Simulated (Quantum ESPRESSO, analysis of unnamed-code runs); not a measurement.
Computed results, one entry a study.

### Vibrations at C_P in AlP (F-43m) from displaced atoms (Quantum ESPRESSO)

The cell holds 64 atoms: 32 Al, 31 P and 1 C. Cell: a = 11.011 Å, b = 11.011 Å, c = 11.011 Å, α = 90.0°, β = 90.0°, γ = 90.0°. It derives from AlP. Nearest the centre at fractional (0.375, 0.375, 0.375): C8 at 0.01 Å, Al34 at 2.02 Å, Al57 at 2.02 Å, Al12 at 2.03 Å, Al19 at 2.03 Å, P46 at 3.81 Å, P37 at 3.81 Å, P38 at 3.82 Å. The cell carries charge −1.

```
method               : Quantum ESPRESSO plane-wave DFT, PBE, GBRV 1.5 PBE potentials; relaxation of all atoms of a defect supercell at fixed charge in a uniform background (and 2 further levels or steps)
program              : Quantum ESPRESSO 7.5 and analysis of the unnamed code runs 0.2.0
settings of one run  : cutoff 612.256 eV, 136 bands, valence P: 5.0, Al: 3.0, C: 4.0 e, potential kinds P: us, Al: us, C: us
cost                 : 31 runs, 41 min in all on 4 MPI ranks of Arm Neoverse V1, shared host (the runs of this entry)
notes                : The cell carries charge −1 in a uniform background. The program’s warnings: negative rho. Limits: harmonic modes at zero temperature, one cell at the zone centre, and PBE’s own bond lengths, which move frequencies by a few per cent; hydrogen in a bridge or a short hydrogen bond is strongly anharmonic, and modes on the outer displaced atoms depend on the cut.
atoms displaced      : 5
highest modes        : 609 (3 modes), 405, 314 (3 modes), 313 (2 modes) cm⁻¹
highest mode lies on : C8, share 0.83
```

The highest mode lies at 609 cm⁻¹, with a share of 0.83 on C8. In the relaxed cell the nearest neighbours of C8 are Al19 at 2.02 Å, Al57 at 2.02 Å and Al34 at 2.02 Å.

[Logs are printed without paths, hosts, clocks, repeated set-up lines and the standing remarks that a program may print on its own settings, such as how far it seeks lower states.]

[Hosts, paths, dates, database ids (printed as entryN), source tags and the programs' standing remarks are cut or masked in the printed files.]
